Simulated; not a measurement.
# PtC (model cell, started as NiAs type): phonon inputs changed, part 2 of 2

Aim: a phonon run on PtC (model cell, started as NiAs type) at the usual settings, then tests of other inputs against it.

DFT PBEsol, scalar-relativistic, plane waves, PAW.

So far, highest frequency on the path or at a solved wavevector (cm⁻¹): step 2 (response at finite wavevector) 569.

The structure was built from a prototype and need not be the compound's stable phase.

### Step 3. Test: a typed displacement of 0.08 Å

The change under test: a typed displacement of 0.08 Å. A short step drowns in force noise and a long one picks up anharmonic terms. Against the base run the input also has finite displacements, to which this key belongs, in place of linear response, in the unit cell.

Input file input.yaml:

```yaml
crystal:
  lattice:
    - [3.1153338582, -3.085e-06, 0.0]
    - [-1.5576642574, 2.697959805, 0.0]
    - [0.0, 0.0, 5.186655658]
  atoms:
    - { symbol: Pt, position: [0.0, 0.0, 0.0] }
    - { symbol: Pt, position: [0.0, 0.0, 0.5] }
    - { symbol: C, position: [0.3333333333, 0.6666666667, 0.25] }
    - { symbol: C, position: [0.6666666667, 0.3333333333, 0.75] }
kpoints:
  mp_grid: { grid: [15, 15, 8] }
hamiltonian:
  xc: pbesol
scf:
  occupations: { method: methfessel_paxton, width: 0.15 }
output:
  eigenvalues: true
phonons:
  method: fd
  supercell: [1, 1, 1]
  amplitude: 0.08
```

On the command line:

```console
$ dft run input.yaml --threads 4 --pin off --max-ram 7168MiB --backend cpu --events-out ev --progress --plain --runs-dir out
```

Numbers of over 12 decimals in the logs are rounded to 6 here.

What it wrote:

```text
[...]
Crystal: 4 atoms, lattice volume = 43.594 Å³
Basis set: ecut = 420 eV, 869 PW (Γ), exchange–correlation on 48×48×72 points (8 copies of the dense FFT grid, shifted against one another)
Bands: 27, of which v1, the nominal top of the filled ones, is band 22 counted from 1 (21 counted from 0)
Symmetry: 24 space group operations
k-points: 135 of 1800
[...]
SCF iter   1: F=—  HF=-25256.142930 eV  |F-HF|=—  |Δ(HF+E_count)|=         —  Δρ=8.73e-3  dr2=2.01e-2  ethr=1.77e-3  ⟨swp⟩=5.2  Hψ=14246  notcnv=0
[...]
SCF iter   7: F=-25256.138450 eV  HF=-25256.138450 eV  |F-HF|=1.64e-10  |Δ(HF+E_count)|=   7.09e-9  S|Δr|=    0.00e0  Δρ=1.42e-6  dr2=7.46e-10  ethr=2.27e-12  ⟨swp⟩=5.0  Hψ=16414  notcnv=0
SCF 1 converged in 7 iterations: F = -25256.138450 eV  dr2 = 7.46e-10
[...]
Symmetry: 2 space group operations
k-points: 488 of 1800 (time reversal used)
[...]
SCF iter   8: F=-25256.118149 eV  HF=-25256.118149 eV  |F-HF|=2.18e-11  |Δ(HF+E_count)|=  1.38e-10  S|Δr|=    0.00e0  Δρ=4.40e-7  dr2=9.78e-11  ethr=1.00e-12  ⟨swp⟩=3.5  Hψ=55088  notcnv=0
SCF 2 converged in 8 iterations: F = -25256.118149 eV  dr2 = 9.78e-11
[...]
Symmetry: 6 space group operations
k-points: 192 of 1800 (time reversal used)
[...]
SCF iter   8: F=-25256.128158 eV  HF=-25256.128158 eV  |F-HF|=1.46e-11  |Δ(HF+E_count)|=  4.66e-10  S|Δr|=    0.00e0  Δρ=4.17e-7  dr2=5.05e-11  ethr=1.00e-12  ⟨swp⟩=3.8  Hψ=22042  notcnv=0
SCF 3 converged in 8 iterations: F = -25256.128158 eV  dr2 = 5.05e-11
k-points: 565 of 1800 (time reversal used)
[...]
SCF iter   8: F=-25256.114853 eV  HF=-25256.114853 eV  |F-HF|=1.46e-11  |Δ(HF+E_count)|=  3.64e-12  S|Δr|=    0.00e0  Δρ=1.72e-7  dr2=1.57e-11  ethr=1.00e-12  ⟨swp⟩=4.0  Hψ=50538  notcnv=0
SCF 4 converged in 8 iterations: F = -25256.114853 eV  dr2 = 1.57e-11
the harmonic batch is solved at displacements of 0.02 Å and a dr2 threshold of 1.0e-9 eV too, to whose constants those of the typed 0.08 Å and 1.0e-9 eV are held (scf.occupations.method, Limitations)
SCF iter   1: F=—  HF=-25256.142930 eV  |F-HF|=—  |Δ(HF+E_count)|=         —  Δρ=8.73e-3  dr2=2.01e-2  ethr=1.77e-3  ⟨swp⟩=5.2  Hψ=14246  notcnv=0
[...]
SCF iter   7: F=-25256.138450 eV  HF=-25256.138450 eV  |F-HF|=1.64e-10  |Δ(HF+E_count)|=   7.09e-9  S|Δr|=    0.00e0  Δρ=1.42e-6  dr2=7.46e-10  ethr=2.27e-12  ⟨swp⟩=5.0  Hψ=16414  notcnv=0
SCF 5 converged in 7 iterations: F = -25256.138450 eV  dr2 = 7.46e-10
[...]
SCF iter   7: F=-25256.137231 eV  HF=-25256.137231 eV  |F-HF|=4.37e-11  |Δ(HF+E_count)|=  1.27e-10  S|Δr|=    0.00e0  Δρ=3.09e-7  dr2=7.39e-11  ethr=1.00e-12  ⟨swp⟩=3.1  Hψ=52870  notcnv=0
SCF 6 converged in 7 iterations: F = -25256.137231 eV  dr2 = 7.39e-11
[...]
SCF iter   8: F=-25256.137811 eV  HF=-25256.137811 eV  |F-HF|=1.82e-11  |Δ(HF+E_count)|=  4.00e-11  S|Δr|=    0.00e0  Δρ=1.14e-7  dr2=3.08e-12  ethr=1.00e-12  ⟨swp⟩=4.2  Hψ=17237  notcnv=0
SCF 7 converged in 8 iterations: F = -25256.137811 eV  dr2 = 3.08e-12
[...]
SCF iter   7: F=-25256.136978 eV  HF=-25256.136978 eV  |F-HF|=7.28e-12  |Δ(HF+E_count)|=  3.64e-12  S|Δr|=    0.00e0  Δρ=1.44e-7  dr2=7.63e-12  ethr=1.00e-12  ⟨swp⟩=4.0  Hψ=50492  notcnv=0
SCF 8 converged in 7 iterations: F = -25256.136978 eV  dr2 = 7.63e-12
WARN: the harmonic batch is taken at displacements of 0.02 Å and a dr2 threshold of 1.0e-9 eV from here on, in place of the typed 0.08 Å and 1.0e-9 eV, a step that its levels, its solves or its constants may not bear out (scf.occupations.method, Limitations); of what is allowed (1 % of a squared frequency or a pattern's product, and what the solves leave) the two part by 60.22
[...]
SCF iter   1: F=—  HF=-25256.142930 eV  |F-HF|=—  |Δ(HF+E_count)|=         —  Δρ=8.73e-3  dr2=2.01e-2  ethr=1.77e-3  ⟨swp⟩=5.2  Hψ=14246  notcnv=0
[...]
SCF iter   7: F=-25256.138450 eV  HF=-25256.138450 eV  |F-HF|=1.64e-10  |Δ(HF+E_count)|=   7.09e-9  S|Δr|=    0.00e0  Δρ=1.42e-6  dr2=7.46e-10  ethr=2.27e-12  ⟨swp⟩=5.0  Hψ=16414  notcnv=0
SCF 9 converged in 7 iterations: F = -25256.138450 eV  dr2 = 7.46e-10
[...]
SCF iter   7: F=-25256.138146 eV  HF=-25256.138146 eV  |F-HF|=1.09e-11  |Δ(HF+E_count)|=  1.46e-11  S|Δr|=    0.00e0  Δρ=1.48e-7  dr2=1.65e-11  ethr=1.00e-12  ⟨swp⟩=4.0  Hψ=43621  notcnv=0
SCF 10 converged in 7 iterations: F = -25256.138146 eV  dr2 = 1.65e-11
[...]
SCF iter   7: F=-25256.138290 eV  HF=-25256.138290 eV  |F-HF|=4.73e-11  |Δ(HF+E_count)|=  2.00e-10  S|Δr|=    0.00e0  Δρ=2.91e-7  dr2=7.35e-11  ethr=1.00e-12  ⟨swp⟩=5.0  Hψ=18436  notcnv=0
SCF 11 converged in 7 iterations: F = -25256.138290 eV  dr2 = 7.35e-11
[...]
SCF iter   6: F=-25256.138082 eV  HF=-25256.138082 eV  |F-HF|=1.46e-11  |Δ(HF+E_count)|=  3.64e-12  S|Δr|=    0.00e0  Δρ=3.76e-7  dr2=4.26e-11  ethr=1.00e-12  ⟨swp⟩=4.7  Hψ=51969  notcnv=0
SCF 12 converged in 6 iterations: F = -25256.138082 eV  dr2 = 4.26e-11
the harmonic batch is taken at displacements of 0.01 Å and a dr2 threshold of 1.0e-9 eV from here on, in place of 0.02 Å and 1.0e-9 eV, a step that its levels, its solves or its constants may not bear out (scf.occupations.method, Limitations); of what is allowed (1 % of a squared frequency or a pattern's product, and what the solves leave) the two part by 2.65
[...]
SCF iter   1: F=—  HF=-25256.142930 eV  |F-HF|=—  |Δ(HF+E_count)|=         —  Δρ=8.73e-3  dr2=2.01e-2  ethr=1.77e-3  ⟨swp⟩=5.2  Hψ=14246  notcnv=0
[...]
SCF iter   8: F=-25256.138450 eV  HF=-25256.138450 eV  |F-HF|=0.00e0  |Δ(HF+E_count)|=  1.46e-11  S|Δr|=    0.00e0  Δρ=2.85e-7  dr2=2.77e-11  ethr=1.00e-12  ⟨swp⟩=5.9  Hψ=13047  notcnv=0
SCF 13 converged in 8 iterations: F = -25256.138450 eV  dr2 = 2.77e-11
[...]
SCF iter   6: F=-25256.138374 eV  HF=-25256.138374 eV  |F-HF|=2.91e-11  |Δ(HF+E_count)|=  1.46e-11  S|Δr|=    0.00e0  Δρ=2.77e-7  dr2=6.03e-11  ethr=1.00e-12  ⟨swp⟩=2.5  Hψ=47157  notcnv=0
SCF 14 converged in 6 iterations: F = -25256.138374 eV  dr2 = 6.03e-11
[...]
SCF iter   7: F=-25256.138410 eV  HF=-25256.138410 eV  |F-HF|=1.09e-11  |Δ(HF+E_count)|=  4.37e-11  S|Δr|=    0.00e0  Δρ=1.48e-7  dr2=1.90e-11  ethr=1.00e-12  ⟨swp⟩=4.1  Hψ=17171  notcnv=0
SCF 15 converged in 7 iterations: F = -25256.138410 eV  dr2 = 1.90e-11
[...]
SCF iter   6: F=-25256.138358 eV  HF=-25256.138358 eV  |F-HF|=7.28e-12  |Δ(HF+E_count)|=  3.64e-12  S|Δr|=    0.00e0  Δρ=1.89e-7  dr2=1.08e-11  ethr=1.00e-12  ⟨swp⟩=4.0  Hψ=50471  notcnv=0
SCF 16 converged in 6 iterations: F = -25256.138358 eV  dr2 = 1.08e-11
[...]
SCF converged after 8 iterations
[...]
Free energy (F): -25256.138450 eV
[...]
Internal energy: -25256.136137 eV  (E = F + TS)
E sigma→0 (E₀):  -25256.137872 eV
Entropy (-TS):   -0.002313 eV (-0.578 meV/atom)
Fermi energy:    20.019307 eV
[...]
--- Band table (eV; the first three rows and the last of 135) ---
  k-point 0: bands = [... 18 lower, 17.9532, 17.9532, 19.6326, 19.7181, 19.7181, 21.1298, 25.1183, 25.1183, ... 1 higher]
  k-point 1: bands = [... 18 lower, 17.6861, 17.6861, 19.4282, 20.1173, 20.1173, 20.7172, 24.9520, 24.9520, ... 1 higher]
  k-point 2: bands = [... 18 lower, 17.2013, 17.2013, 18.9443, 19.8068, 20.9522, 20.9522, 24.4788, 24.4788, ... 1 higher]
  k-point 134: bands = [... 18 lower, 17.4990, 17.4990, 19.7846, 19.7846, 19.8784, 19.8784, 24.8407, 24.8407, ... 1 higher]
--- Phonons: 3 displaced members + reference (amplitude 0.005 Å, Σ member SCF iterations 19) ---
  symmetry images taken by strict's conditions (phonons.symmetry_images: auto; settled by no image being taken that strict refuses)
  ASR residual: 1.857e-3 → 0.000e0 eV/Å²; symmetrization residual: 7.982e-4 eV/Å²
  largest component of a force at the reference: 4.4e-16 eV/Å
  ASR residual per site (eV/Å²): 1.86e-3 1.86e-3 1.40e-3 1.40e-3
[...]
```

It took 61 s on 4 threads of Intel Xeon 6975P-C (Granite Rapids), shared host; peak memory 0.93 GiB.

This step gave:

* sum-rule residual before enforcement: 0.001857 eV/Å²
* lowest optical zone-centre mode: -341.5 cm⁻¹

Patterns of degenerate modes are one choice out of their space. Modes at Γ, with each element's share of the kinetic energy (negative means imaginary):

```
mode  frequency (cm⁻¹)  symmetry  Pt %  C %
   1            -341.5       A2u     6   94
   2             -23.8       E2u   100    0
   3             -23.8       E2u   100    0
   4               0.0  acoustic    94    6
   5               0.0  acoustic    94    6
   6               0.0  acoustic    94    6
   7             203.2       B2u   100    0
   8             387.6       E1u     6   94
   9             387.6       E1u     6   94
  10             437.9       E2g     0  100
  11             437.9       E2g     0  100
  12             504.7       B1g     0  100
```

Displacements in mode 1 (-341.5 cm⁻¹), the largest set to 1:
```
Pt1  0.00  0.00 -0.06
Pt2  0.00  0.00 -0.06
C3   0.00  0.00  1.00
C4   0.00  0.00  1.00
```

Displacements in mode 11 (437.9 cm⁻¹), the largest set to 1:
```
Pt1  0.00  0.00  0.00
Pt2  0.00  0.00  0.00
C3   0.47  1.00  0.00
C4  -0.47 -1.00  0.00
```

With finite displacements and a typed displacement of 0.08 Å in place of linear response, the modes at Γ move by up to 0.1 cm⁻¹. The program judged the typed step too long and went on with 0.005 Å, as its log says.

### Step 4. Test: Gaussian smearing 0.01 eV

The change under test: Gaussian smearing 0.01 eV. Smearing changes how the states near the Fermi level or the gap screen a displacement. Against the base run the input also has a 2×2×2 q mesh and a 16×16×8 k mesh.

input.yaml, the sections that differ from step 3:

```yaml
kpoints:
  mp_grid: { grid: [16, 16, 8] }
scf:
  occupations: { method: gaussian, width: 0.01 }
phonons:
  method: dfpt
  qmesh: [2, 2, 2]
  temperatures: { t_max: 1000, t_step: 50 }
  qpath:
    path:
      - [[0.0, 0.0, 0.0], [0.5, 0.0, 0.0], [0.33333333, 0.33333333, 0.0], [0.0, 0.0, 0.0], [0.0, 0.0, 0.5], [0.5, 0.0, 0.5], [0.33333333, 0.33333333, 0.5], [0.0, 0.0, 0.5]]
      - [[0.5, 0.0, 0.5], [0.5, 0.0, 0.0]]
      - [[0.33333333, 0.33333333, 0.5], [0.33333333, 0.33333333, 0.0]]
    npoints: 10
# crystal, hamiltonian, output: as in step 3
```

What it wrote:

```text
[...]
Crystal: 4 atoms, lattice volume = 43.594 Å³
Basis set: ecut = 420 eV, 869 PW (Γ), exchange–correlation on 48×48×72 points (8 copies of the dense FFT grid, shifted against one another)
Bands: 27, of which v1, the nominal top of the filled ones, is band 22 counted from 1 (21 counted from 0)
Symmetry: 24 space group operations
k-points: 150 of 2048
[...]
SCF iter   1: F=—  HF=-25256.144000 eV  |F-HF|=—  |Δ(HF+E_count)|=         —  Δρ=9.09e-3  dr2=2.09e-2  ethr=1.77e-3  ⟨swp⟩=6.1  Hψ=16152  notcnv=0
[...]
SCF iter   9: F=-25256.139001 eV  HF=-25256.139001 eV  |F-HF|=3.64e-12  |Δ(HF+E_count)|=  1.82e-11  Δρ=1.04e-7  dr2=1.96e-12  ethr=1.00e-12  ⟨swp⟩=8.8  Hψ=18933  notcnv=0
SCF 1 converged in 9 iterations: F = -25256.139001 eV  dr2 = 1.96e-12
[...]
SCF iter   7: F=-25256.139001 eV  HF=-25256.139001 eV  |F-HF|=3.64e-12  |Δ(HF+E_count)|=  1.09e-11  Δρ=1.35e-8  dr2=6.55e-14  ethr=1.00e-12  ⟨swp⟩=1.0  Hψ=8700  notcnv=0
SCF 2 converged in 7 iterations: F = -25256.139001 eV  dr2 = 6.55e-14
[...]
NSCF: frozen V_eff on 150 k-points
[...]
SCF converged after 9 iterations
Free energy (F): -25256.139001 eV
[...]
Internal energy: -25256.138831 eV  (E = F + TS)
E sigma→0 (E₀):  -25256.138916 eV
Entropy (-TS):   -0.000170 eV (-0.042 meV/atom)
Fermi energy:    20.024206 eV
[...]
--- Band table (eV; the first three rows and the last of 150) ---
  k-point 0: bands = [... 18 lower, 17.9549, 17.9549, 19.6305, 19.7157, 19.7157, 21.1281, 25.1180, 25.1180, ... 1 higher]
  k-point 1: bands = [... 18 lower, 17.6876, 17.6876, 19.4262, 20.1155, 20.1155, 20.7153, 24.9517, 24.9517, ... 1 higher]
  k-point 2: bands = [... 18 lower, 17.2028, 17.2028, 18.9422, 19.8046, 20.9508, 20.9508, 24.4784, 24.4784, ... 1 higher]
  k-point 149: bands = [... 18 lower, 17.5785, 17.5785, 19.4888, 19.4888, 20.1578, 20.1578, 24.7957, 24.7957, ... 1 higher]
[...]
ASR residual: 3.838e-5 → 0.000e0 eV/Å²; symmetrization residual: 9.628e-7 eV/Å²
  ASR residual per site (eV/Å²): 5.53e-6 5.53e-6 3.84e-5 3.84e-5
[...]
--- Phonons (arbitrary-q DFPT): 4 irreducible q on the 2×2×2 mesh ---
[...]
interpolated dispersion: 93 rows × 12 modes
[...]
```

The job ended after 3.7 min (4 threads; peak memory 2.9 GiB; 14 min of CPU time).

This step gave:

```
sum-rule residual before enforcement                    : 3.84e-5 eV/Å²
lowest frequency on the path                            : -357.9 cm⁻¹
highest frequency on the path or at a solved wavevector : 572.8 cm⁻¹
highest optical mode at the zone centre (no LO-TO term) : 507.9 cm⁻¹
lowest optical zone-centre mode                         : -341.4 cm⁻¹
lowest mode on the q mesh (acoustic modes at Γ apart)   : -357.9 cm⁻¹
```

Frequencies (cm⁻¹) solved at each irreducible wavevector; negative means imaginary. Frequencies by wavevector, by row:

```
q in reciprocal lattice units  star  mode 1  mode 2  mode 3  mode 4  mode 10  mode 11  mode 12
                        0 0 0     1  -341.4   -25.8   -25.8       0    388.3    388.3    507.9
                     0 0 -0.5     1    -5.4    -5.4    -5.4    -5.4    430.7    430.7    430.7
                     0 -0.5 0     3  -357.9   -65.7    76.6      84    433.2    474.7    572.8
                  0 -0.5 -0.5     3    71.2    71.2    99.6    99.6    428.1    535.5    535.5
```

Patterns of degenerate modes are one choice out of their space. The modes at Γ (shares of kinetic energy by element, %) (negative means imaginary):

```
mode  frequency (cm⁻¹)  symmetry  Pt %  C %
   1            -341.4       A2u     6   94
   2             -25.8       E2u   100    0
   3             -25.8       E2u   100    0
   4               0.0  acoustic    94    6
   5               0.0  acoustic    94    6
   6               0.0  acoustic    94    6
   7             209.8       B2u   100    0
   8             378.6       E2g     0  100
   9             378.6       E2g     0  100
  10             388.3       E1u     6   94
  11             388.3       E1u     6   94
  12             507.9       B1g     0  100
```

With Gaussian smearing 0.01 eV the modes at Γ move by up to 59.3 cm⁻¹.

### Step 5. Test: SCF threshold 0.001 eV

The change under test: SCF threshold 0.001 eV. Left out, the threshold of a response run is 1e-10 eV or tighter, since second derivatives need a tighter ground state than energies do; the typed value is looser. Against the base run the input also has a 2×2×2 q mesh, a 16×16×8 k mesh and a cap on SCF iterations.

input.yaml, as its differences from that of step 4:

```diff
@@ -15,3 +15,5 @@
 scf:
-  occupations: { method: gaussian, width: 0.01 }
+  occupations: { method: methfessel_paxton, width: 0.15 }
+  max_iter: 90
+  convergence: { dr2_threshold: 0.001 }
 output:
```

What it wrote:

```text
[...]
Crystal: 4 atoms, lattice volume = 43.594 Å³
Basis set: ecut = 420 eV, 869 PW (Γ), exchange–correlation on 48×48×72 points (8 copies of the dense FFT grid, shifted against one another)
Bands: 27, of which v1, the nominal top of the filled ones, is band 22 counted from 1 (21 counted from 0)
Symmetry: 24 space group operations
k-points: 150 of 2048
[...]
SCF iter   1: F=—  HF=-25256.143847 eV  |F-HF|=—  |Δ(HF+E_count)|=         —  Δρ=8.79e-3  dr2=2.00e-2  ethr=1.77e-3  ⟨swp⟩=5.2  Hψ=15807  notcnv=0
[...]
SCF iter   5: F=-25256.139356 eV  HF=-25256.139356 eV  |F-HF|=5.77e-9  |Δ(HF+E_count)|=   1.88e-6  S|Δr|=    0.00e0  Δρ=4.75e-5  dr2=9.79e-7  ethr=2.90e-8  ⟨swp⟩=9.8  Hψ=28763  notcnv=0
SCF 1 converged in 5 iterations: F = -25256.139356 eV  dr2 = 9.79e-7
[...]
SCF iter   2: F=-25256.139356 eV  HF=-25256.139356 eV  |F-HF|=7.43e-8  |Δ(HF+E_count)|=   5.57e-8  S|Δr|=    0.00e0  Δρ=3.11e-5  dr2=4.49e-7  ethr=2.21e-9  ⟨swp⟩=3.8  Hψ=10289  notcnv=0
SCF 2 converged in 2 iterations: F = -25256.139356 eV  dr2 = 4.49e-7
[...]
SCF converged after 5 iterations
[...]
Free energy (F): -25256.139356 eV
[...]
Internal energy: -25256.138322 eV  (E = F + TS)
E sigma→0 (E₀):  -25256.139098 eV
Entropy (-TS):   -0.001035 eV (-0.259 meV/atom)
Fermi energy:    20.019424 eV
[...]
--- Band table (eV; the first three rows and the last of 150) ---
  k-point 0: bands = [... 18 lower, 17.9551, 17.9551, 19.6309, 19.7175, 19.7175, 21.1306, 25.1187, 25.1187, ... 1 higher]
  k-point 1: bands = [... 18 lower, 17.6879, 17.6879, 19.4267, 20.1171, 20.1171, 20.7179, 24.9524, 24.9524, ... 1 higher]
  k-point 2: bands = [... 18 lower, 17.2030, 17.2030, 18.9430, 19.8073, 20.9521, 20.9521, 24.4791, 24.4791, ... 1 higher]
  k-point 149: bands = [... 18 lower, 17.5792, 17.5792, 19.4879, 19.4879, 20.1572, 20.1572, 24.7964, 24.7964, ... 1 higher]
[...]
ASR residual: 1.439e-2 → 0.000e0 eV/Å²; symmetrization residual: 1.707e-5 eV/Å²
  ASR residual per site (eV/Å²): 1.44e-2 1.44e-2 2.98e-3 2.98e-3
[...]
--- Phonons (arbitrary-q DFPT): 4 irreducible q on the 2×2×2 mesh ---
[...]
interpolated dispersion: 93 rows × 12 modes
[...]
```

It took 3.4 min on 4 threads; peak memory 2.9 GiB.

The run finished. A setting was moved off its sound value on purpose, so it serves as a test and not as the result.

The fault put into the input: an SCF threshold too loose for phonons.

### Step 6. Results

| Quantity | Value |
| --- | --- |
| highest optical mode at the zone centre (no LO-TO term), base | 505 cm⁻¹ |
| lowest optical zone-centre mode, base | -342 cm⁻¹ |
| highest optical mode at the zone centre (no LO-TO term), a typed displacement of 0.08 Å | 505 cm⁻¹ |
| lowest optical zone-centre mode, a typed displacement of 0.08 Å | -342 cm⁻¹ |
| highest optical mode at the zone centre (no LO-TO term), Gaussian smearing 0.01 eV | 508 cm⁻¹ |
| lowest optical zone-centre mode, Gaussian smearing 0.01 eV | -341 cm⁻¹ |

Of the tests that ran, the largest move (59.3 cm⁻¹) comes with Gaussian smearing 0.01 eV. With finite displacements and a typed displacement of 0.08 Å in place of linear response, the modes at Γ move by up to 0.1 cm⁻¹. The program judged the typed step too long and went on with 0.005 Å, as its log says. With Gaussian smearing 0.01 eV the modes at Γ move by up to 59.3 cm⁻¹. With SCF threshold 0.001 eV the modes at Γ move by up to 4.5 cm⁻¹, and the result is not to be trusted. The program converged the ground state far past the typed threshold, as a response run does, so the frequencies hardly move; the sum-rule residuals can still show it. The base run itself has imaginary modes: it ran to its end, but the structure is not a minimum. With no gap, or one that is small against the smearing, the frequencies hang on the k mesh and the smearing, most of all near Kohn anomalies. Spin-orbit coupling is left out, which can matter for the heavy elements here. The starting cell was built on a prototype and not taken from a measurement, so the phase need not exist. These are harmonic frequencies at zero temperature: anharmonic shifts, linewidths and thermal expansion are left out.

[Logs are printed without paths, hosts, clocks, repeated set-up lines and the standing remarks that a program may print on its own settings, such as how far it seeks lower states.]

[Hosts, paths, dates, database ids (printed as entryN), source tags and the programs' standing remarks are cut or masked in the printed files.]
